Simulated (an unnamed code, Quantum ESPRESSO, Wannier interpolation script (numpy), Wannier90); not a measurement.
# 1T WS2 monolayer: spin Hall conductivity from Wannier functions, part 2 of 3

How well does 1T WS2 monolayer turn a charge current into a spin current?

Quantum ESPRESSO and Wannier90; PBE, plane waves, spinors with spin–orbit coupling; Wannier interpolation.

So far. Step 4 (The state with spin–orbit coupling): The run, held to time reversal, converged; its Fermi energy lies at 1.36 eV on this program's zero.

### 8. Wannier90

Level of this step: PBE plane-wave DFT on spinors with spin-orbit coupling, PseudoDojo norm-conserving fully relativistic potentials; Wannier functions (Wannier90).

The subspace is chosen for smoothness across the zone with the frozen states kept; with no localisation steps the functions are the projections of the trial orbitals on that subspace.

w.win

```
num_wann = 28
num_bands = 94
exclude_bands = 1-8
dis_win_max = 23.04
dis_froz_max = 4.36
dis_num_iter = 100
dis_conv_tol = 1e-7
dis_mix_ratio = 0.8
num_iter = 0
conv_tol = 1e-6
conv_window = 4
num_print_cycles = 50
guiding_centres = true
spinors = true
spn_formatted = true
write_u_matrices = true
begin projections
f=0.000000,0.000000,0.500000:s;d
f=0.333333,0.666667,0.597977:s;p
f=0.666667,0.333333,0.402023:s;p
end projections
begin unit_cell_cart
ang
 3.21230538 0.00000000 0.00000000
 -1.60615269 2.78193806 -0.00000000
 0.00000000 -0.00000000 16.08000000
end unit_cell_cart
begin atoms_frac
W 0.00000000 0.00000000 0.50000000
S 0.33333333 0.66666667 0.59797732
S 0.66666667 0.33333333 0.40202268
end atoms_frac
mp_grid = 5 5 1
begin kpoints
 0.0000000000 0.0000000000 0.0000000000
 0.0000000000 0.2000000000 0.0000000000
 0.0000000000 0.4000000000 0.0000000000
 ... (the rest of the uniform mesh)
end kpoints
```

On the command line:

```
$ OMP_NUM_THREADS=1 mpirun -n 4 wannier90.x w > wannier90.out
```

Log:

```text
[excerpt: banners, tables of k-points and intermediate centres left out]
                                    SYSTEM
                                    ------
                              Lattice Vectors (Ang)
                    a_1     3.212305   0.000000   0.000000
                    a_2    -1.606153   2.781938  -0.000000
                    a_3     0.000000  -0.000000  16.080000
                   Unit Cell Volume:     143.69787  (Ang^3)
                        Reciprocal-Space Vectors (Ang^-1)
                    b_1     1.955974   1.129282   0.000000
                    b_2    -0.000000   2.258564   0.000000
                    b_3    -0.000000   0.000000   0.390745
 *----------------------------------------------------------------------------*
 |   Site       Fractional Coordinate          Cartesian Coordinate (Ang)     |
 +----------------------------------------------------------------------------+
 | w    1   0.00000   0.00000   0.50000   |    0.00000   0.00000   8.04000    |
 | s    1   0.33333   0.66667   0.59798   |   -0.00000   1.85463   9.61548    |
 | s    2   0.66667   0.33333   0.40202   |    1.60615   0.92731   6.46452    |
 *----------------------------------------------------------------------------*
                                ------------
                                K-POINT GRID
                                ------------
             Grid size =  5 x  5 x  1      Total points =   25
 *---------------------------------- MAIN ------------------------------------*
 |  Number of Wannier Functions               :                28             |
 |  Number of Objective Wannier Functions     :                28             |
[... cut ...]
 | Iter  Delta Spread     RMS Gradient      Spread (Ang^2)  |<-- CONV
 +--------------------------------------------------------------------+<-- CONV
 Initial State
      0     0.425E+02     0.0000000000       42.5297119482  <-- CONV
 Final State
  WF centre and spread    1  (  0.000000,  0.000000,  8.040000 )     2.46162872
  WF centre and spread    2  (  0.000000, -0.000000,  8.040000 )     2.46162872
  WF centre and spread    3  ( -0.000000, -0.000000,  8.040000 )     1.68837141
  WF centre and spread    4  ( -0.000000,  0.000000,  8.040000 )     1.68837141
  WF centre and spread    5  (  0.000000, -0.000000,  8.040000 )     1.44443661
  WF centre and spread    6  (  0.000000, -0.000000,  8.040000 )     1.44443661
  WF centre and spread    7  (  0.000000,  0.000000,  8.040000 )     1.44443231
  WF centre and spread    8  (  0.000000, -0.000000,  8.040000 )     1.44443231
  WF centre and spread    9  (  0.000000, -0.000000,  8.040000 )     1.57338351
  WF centre and spread   10  (  0.000000, -0.000000,  8.040000 )     1.57338351
  WF centre and spread   11  (  0.000000,  0.000000,  8.040000 )     1.57338319
  WF centre and spread   12  (  0.000000, -0.000000,  8.040000 )     1.57338319
  WF centre and spread   13  ( -0.000015,  1.854634,  9.597795 )     1.02410809
  WF centre and spread   14  ( -0.000015,  1.854634,  9.597795 )     1.02410807
  WF centre and spread   15  ( -0.000000,  1.854626,  9.637449 )     1.52575693
  WF centre and spread   16  ( -0.000000,  1.854626,  9.637449 )     1.52575691
  WF centre and spread   17  (  0.000015,  1.845038,  9.586702 )     1.49486533
  WF centre and spread   18  (  0.000015,  1.845038,  9.586702 )     1.49486528
  WF centre and spread   19  ( -0.000000,  1.864508,  9.586702 )     1.49487985
  WF centre and spread   20  ( -0.000000,  1.864508,  9.586702 )     1.49487983
  WF centre and spread   21  (  1.606168,  0.927304,  6.482205 )     1.02410807
  WF centre and spread   22  (  1.606168,  0.927304,  6.482205 )     1.02410808
  WF centre and spread   23  (  1.606153,  0.927312,  6.442551 )     1.52575689
  WF centre and spread   24  (  1.606153,  0.927312,  6.442551 )     1.52575692
  WF centre and spread   25  (  1.606138,  0.936900,  6.493298 )     1.49486526
  WF centre and spread   26  (  1.606138,  0.936900,  6.493298 )     1.49486531
  WF centre and spread   27  (  1.606153,  0.917430,  6.493298 )     1.49487981
  WF centre and spread   28  (  1.606153,  0.917430,  6.493298 )     1.49487982
  Sum of centres and spreads ( 12.849222, 22.255504,225.120000 )    42.52971193
         Spreads (Ang^2)       Omega I      =    33.056289678
        ================       Omega D      =     0.036872677
                               Omega OD     =     9.436549594
    Final Spread (Ang^2)       Omega Total  =    42.529711948
 Writing checkpoint file w.chk... done
 *---------------------------------------------------------------------------*
 |                               PLOTTING                                    |
 *---------------------------------------------------------------------------*
 All done: wannier90 exiting
```

Read from the output:

* gauge-invariant spread: 33.06 Å²
* diagonal spread: 0.03687 Å²
* off-diagonal spread: 9.437 Å²
* total spread: 42.53 Å²

### 9. Check of the interpolation

Before any sum the model is held against the path.

w.win

```
(the same file with)
geninterp = true
```

On the command line:

```
$ OMP_NUM_THREADS=1 postw90.x w > geninterp.out
```

Log:

```text
[excerpt: banners, tables of k-points and intermediate centres left out]
                                    SYSTEM
                                    ------
                              Lattice Vectors (Ang)
                    a_1     3.212305   0.000000   0.000000
                    a_2    -1.606153   2.781938  -0.000000
                    a_3     0.000000  -0.000000  16.080000
                   Unit Cell Volume:     143.69787  (Ang^3)
                        Reciprocal-Space Vectors (Ang^-1)
                    b_1     1.955974   1.129282   0.000000
                    b_2    -0.000000   2.258564   0.000000
                    b_3    -0.000000   0.000000   0.390745
 *----------------------------------------------------------------------------*
 |   Site       Fractional Coordinate          Cartesian Coordinate (Ang)     |
 +----------------------------------------------------------------------------+
 | w    1   0.00000   0.00000   0.50000   |    0.00000   0.00000   8.04000    |
 | s    1   0.33333   0.66667   0.59798   |   -0.00000   1.85463   9.61548    |
 | s    2   0.66667   0.33333   0.40202   |    1.60615   0.92731   6.46452    |
 *----------------------------------------------------------------------------*
 *-------------------------------- POSTW90 -----------------------------------*
 |  Number of Wannier Functions               :                28             |
 |  Number of electrons per state             :                 1             |
 |  Scissor shift applied to conduction bands :             0.000             |
 |  Number of valence bands                   :       not defined             |
 |  Fermi energy (eV)                         :             0.000             |
 |  Output verbosity (1=low, 5=high)          :                 1             |
[... cut ...]
 *----------------------------------------------------------------------------*
 *----------------------------------------------------------------------------*
 *------------------------Generic Band Interpolation--------------------------*
 |  Compute Properties at given k-points      :                 T             |
 |  Calculate band gradients                  :                 F             |
 |  Write data into a single file             :                 T             |
 *----------------------------------------------------------------------------*
 *---------------------------------- K-MESH ----------------------------------*
 +----------------------------------------------------------------------------+
 |                    Distance to Nearest-Neighbour Shells                    |
 |                    ------------------------------------                    |
 |          Shell             Distance (Ang^-1)          Multiplicity         |
 |          -----             -----------------          ------------         |
 +----------------------------------------------------------------------------+
 | The b-vectors are chosen automatically                                     |
 | The following shells are used:                       1,  2                 |
 +----------------------------------------------------------------------------+
 |                        Shell   # Nearest-Neighbours                        |
 |                        -----   --------------------                        |
 |                          1               2                                 |
 |                          2               6                                 |
 +----------------------------------------------------------------------------+
 | Completeness relation is fully satisfied [Eq. (B1), PRB 56, 12847 (1997)]  |
 +----------------------------------------------------------------------------+
 |                  b_k Vectors (Ang^-1) and Weights (Ang^2)                  |
 |                  ----------------------------------------                  |
 |            No.         b_k(x)      b_k(y)      b_k(z)        w_b           |
 |            ---        --------------------------------     --------        |
 +----------------------------------------------------------------------------+
 |                           b_k Directions (Ang^-1)                          |
 |                           -----------------------                          |
 |            No.           x           y           z                         |
 |            ---        --------------------------------                     |
 +----------------------------------------------------------------------------+
 Reading restart information from file w.chk :
 written on   at 21:14:57 ... done
 *---------------------------------------------------------------------------*
 |                      Generic Band Interpolation routines                  |
 *---------------------------------------------------------------------------*
 |                                All done.                                  |
 *---------------------------------------------------------------------------*
 *===========================================================================*
 *===========================================================================*
 All done: postw90 exiting
```

Wannier model against the run's bands. Electronic bands along the path, in eV, zero at the Fermi level; # counts the bands kept:

```csv
point,#11,#12,#13,#14,#15,#16,#17,#18
Γ,-0.78,-0.78,-0.64,-0.64,-0.57,-0.57,-0.51,-0.51
halfway,-2.19,-2.19,-1.53,-1.53,0.70,0.70,1.02,1.02
M,-2.14,-2.14,-1.91,-1.91,1.41,1.41,2.00,2.00
halfway,-3.26,-3.26,-0.70,-0.70,1.27,1.27,1.79,1.79
K,-4.06,-4.06,0.58,0.58,0.72,0.72,1.11,1.11
halfway,-2.40,-2.40,-0.70,-0.70,0.01,0.01,1.55,1.55
Γ,-0.78,-0.78,-0.64,-0.64,-0.57,-0.57,-0.51,-0.51
```

The same for DFT:

```csv
point,#11,#12,#13,#14,#15,#16,#17,#18
Γ,-0.78,-0.78,-0.64,-0.64,-0.57,-0.57,-0.51,-0.51
M,-2.16,-2.16,-1.96,-1.96,1.53,1.53,2.33,2.33
K,-3.96,-3.96,0.54,0.54,0.64,0.64,1.00,1.00
Γ,-0.78,-0.78,-0.64,-0.64,-0.57,-0.57,-0.51,-0.51
```

Read from the output:

* miss along the path near the Fermi energy, r.m.s.: 0.0448 eV
* miss along the path near the Fermi energy, largest: 0.1238 eV

### 10. Berry-phase sums

Now the model is summed over the zone. Several meshes show the convergence; the finer ones use the symmetry of the state to skip equivalent points.

A script takes Wannier90's subspace and gauge as they are, with no iterations of its own, and reads the exact spin matrices. Pairs of states closer than 0.02 eV are damped in the spin and orbital sums (the key broadening serves the optics alone). Meshes are rounded to multiples of the Wannier mesh, and the results are averaged over the point group, which imposes its zeros and equalities. The cell holds 16.1 Å along the normal, vacuum included. Logs give S/cm of that cell; tables and results give the sheet's conductance, and components with a current or field along the normal have no meaning.

berry.in

```
seed = w
model = wannier90
reduce_mesh = true
fermi_energy = 1.36322
temperature = 100
threads = 4
electrons = 18
meshes = 60 60 1  125 125 1  190 190 1
outer_window = -14.25 23.04
frozen_window = -14.25 4.36
broadening = 0.2
```

On the command line:

```
$ python berry.py berry.in
```

Log:

```text
Wannier interpolation of Berry-phase quantities

 bands 94, functions 28, k-points 25 (5 5 1), neighbours 8
 states in the outer window: 76 to 92; frozen: 22 to 24
 subspace: Omega_I = 33.0563 A^2 [...]; least singular value of the projections 2.76e-01; [...]; share on the trial orbitals 0.9648
 total spread 42.5297 A^2
   n      centre (A)                     spread (A^2)
   1    0.0000    0.0000    8.0400     2.4616
   2    0.0000    0.0000    8.0400     2.4616
   3    0.0000    0.0000    8.0400     1.6884
   4    0.0000    0.0000    8.0400     1.6884
   5    0.0000    0.0000    8.0400     1.4444
   6    0.0000    0.0000    8.0400     1.4444
[...]
sums are averaged over 24 operations of the point group (12 with time reversal)
 Fermi level of the model for 18 electrons at 100 K: 1.3819 eV (+19 meV from the typed one)
 model ready after 2 s

 anomalous Hall conductivity at the Fermi level (S/cm)
   mesh            T = 0: yz          zx          xy    |  T: yz          zx          xy       seconds   points summed
   60   60    1          0.0         0.0         0.0  |         0.0         0.0         0.0       1.8      3600
  125  125    1          0.0         0.0         0.0  |         0.0         0.0         0.0       1.0      1625
  190  190    1          0.0         0.0         0.0  |         0.0         0.0         0.0       1.8      3500
 mesh 60 60 1: spin Hall z:xy x:yz y:zx    -105.5      -8.5     -10.3; orbital    -888.6      98.8    1542.0; Nernst   0.000   0.000   0.000
 mesh 125 125 1: spin Hall z:xy x:yz y:zx    -107.1      -8.5     -10.3; orbital    -889.6      98.7    1543.4; Nernst   0.000   0.000   0.000
 mesh 190 190 1: spin Hall z:xy x:yz y:zx    -107.0      -8.5     -10.3; orbital    -889.2      98.6    1543.3; Nernst   0.000   0.000   0.000
 largest part removed by the averaging on the shifted mesh 60 60 1 (noise of model and mesh): ahc 0, shc 6, ohc 5

 at the Fermi level, T = 100 K: states below 18.001, density of states 1.405 /eV a cell
[...]
plasma energies xx yy zz (eV):    2.429    2.429    0.000
[...]
spin Hall conductivity ((hbar/e) S/cm); rows current, columns field
   x       -69.9        0.0        0.0
             0.0       69.9       -8.5
             0.0       10.3        0.0
   y         0.0       69.9        8.5
            69.9        0.0        0.0
           -10.3        0.0        0.0
   z         0.0     -107.0        0.0
           107.0        0.0        0.0
             0.0        0.0        0.0
 orbital (atom-centred) Hall conductivity ((hbar/e) S/cm); rows current, columns field
   x       190.7        0.0        0.0
             0.0     -190.7       98.6
             0.0    -1543.3        0.0
   y         0.0     -190.7      -98.6
          -190.7        0.0        0.0
          1543.3        0.0        0.0
   z         0.0     -889.2        0.0
           889.2        0.0        0.0
             0.0        0.0        0.0
[...]
done after 6 s
```

The job ended after 6.8 s (4 threads; peak memory 0.19 GiB).

The model follows the run's bands within 1.5 eV of the Fermi energy to 45 meV r.m.s. and 124 meV at worst, inside the 50 and 400 meV that were set as limits.

On the meshes from coarse to fine the spin Hall component z:xy at 100 K reads -0.438, -0.445 and -0.444 (hbar/e) e²/h. The last step changes it by under 1 %, so at the Fermi energy the sum has settled for this model.

T = 100 K, mesh [190, 190, 1]. Table of spin Hall conductivity, z:xy by shift of the Fermi energy, zero at the neutral filling:

shift of the Fermi energy (eV), spin Hall conductivity, z:xy ((hbar/e) e²/h) and a bar from the least value:
```
    -1.50      -0.49 ############
    -1.40      -0.57 ###########
    -1.35      -0.63 ##########
    -1.25      -0.78 #######
    -1.20      -0.84 ######
    -1.10      -0.88 #####
    -1.00      -0.65 #########
    -0.95      -0.55 ###########
    -0.85      -0.34 ###############
    -0.75      -0.08 ####################
    -0.70      -0.10 ####################
    -0.60      -0.31 ################
    -0.55      -0.64 ##########
    -0.45      -0.44 #############
    -0.35      -0.39 ##############
    -0.30      -0.38 ##############
    -0.20      -0.36 ###############
    -0.10      -0.38 ###############
    -0.05      -0.40 ##############
     0.00      -0.44 #############
     0.05      -0.48 #############
     0.10      -0.54 ###########
     0.20      -0.93 ####
     0.30      -1.17 
     0.35      -1.16 
     0.45      -1.04 ##
     0.55      -0.88 #####
     0.60      -0.75 ########
     0.70      -0.36 ###############
     0.75      -0.10 ###################
     0.85       0.12 #######################
     0.95       0.27 ##########################
     1.00       0.33 ###########################
     1.10       0.43 #############################
     1.20       0.47 ##############################
     1.25       0.48 ##############################
     1.35       0.45 ##############################
     1.40       0.41 #############################
     1.50       0.29 ###########################
```

[end of part 2 of 3]

[Logs and program files are shortened in this print: banners, set-up blocks, solver, clock and traceback lines can be left out without a mark of their own.]

[Logs are printed without paths, hosts, clocks, repeated set-up lines and the standing remarks that a program may print on its own settings, such as how far it seeks lower states.]

[Hosts, paths, dates, database ids (printed as entryN), source tags and the programs' standing remarks are cut or masked in the printed files.]

[Where a cell is said to come from a database of computed structures, the database is the Materials Project.]

[Lattice constants of own cells that a recipe calls measured were typed without a cited source.]

[This study's Quantum ESPRESSO runs used version 7.5.]
